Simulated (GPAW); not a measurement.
## Ta chain with an Al atom on top of one atom: current against bias, fitted and tested on a withheld row

System: Ta chain with an Al atom on top of one atom, 15 Ta and 1 Al in the cell. Cell as run: a = 9.000, b = 9.000, c = 36.000 Å, angles 90.0, 90.0, 90.0°, 16 atoms. From the study “A Ta chain with an Al atom on top of one atom: transmission at several levels”.

Method: GPAW LCAO, PAW setups; Landauer transmission from Green's functions with principal layers (ASE), zero bias; GPAW LCAO, PAW setups; Landauer transmission from Green's functions with principal layers (ASE), zero bias (GPAW 26.7.0). Settings shared by all rows: DZP basis, PBE, grid spacing 0.2 Å, smearing width 0.1 eV, energies (-2, 2, 0.05) eV, broadening 0.0001 eV, 1×1×2 SCF mesh, 10 k-points along the leads, period 12 Å, temperature 500 K. The geometry was built from estimated bond lengths and not relaxed, so the numbers describe this model structure. The run had no spin polarisation, so a magnetic state, which chains and small molecules with open shells often have, wasn't tested. Spin-orbit coupling is left out, which matters for the heavy atoms here. The currents use the zero-bias T(E) throughout, which holds only while the bias is small against the distance to the nearest feature.

Current through one cell, from the zero-bias transmission. not self-consistent under bias; the bias window is split evenly.

The table, with one value held back:

```
bias (V)  current (μA)
     0.1          36.4
     0.2          72.5
     0.5         175.8
       1             ?
     1.5         477.2
       2         611.6
```

Fit the rows given and predict the current at bias = 1 V.

**Law.** With a transmission fixed at zero bias and a window split evenly, the current is odd in the bias: the first term is the conductance and the next ones follow the change of the transmission across the window. In symbols, I = c1 V + c3 V³ + c5 V⁵, with current in μA.

**Fit.** Least squares on 5 rows gives c1 = 358.644, c3 = -24.197 and c5 = 2.7469.

```
bias (V)  computed     fit  computed − fit
     0.1      36.4   35.84            0.56
     0.2      72.5   71.54            0.96
     0.5     175.8  176.38           -0.58
     1.5     477.2  477.16            0.04
       2     611.6  611.61           -0.01
```

In this fit the linear term is a conductance of 4.63 G₀ (G₀ = 77.48 μS).

**Prediction.** At bias = 1 V the law predicts 337.19 μA. The computed value is 334.6 μA, 2.59 below the prediction (0.8 % of it). The row lies between fitted rows, so this is an interpolation. The miss is 4.6 times the rms residual of the fit, 0.56.

Run time: 2.9 min on 1 thread of Arm Neoverse V2, shared host (GPAW, transmission, PBE, LCAO, Ta15Al, 16 atoms, k-mesh 1×1×2, basis dzp, transverse mesh 1×1).

[Logs are printed without paths, hosts, clocks, repeated set-up lines and the standing remarks that a program may print on its own settings, such as how far it seeks lower states.]

[Hosts, paths, dates, database ids (printed as entryN), source tags and the programs' standing remarks are cut or masked in the printed files.]
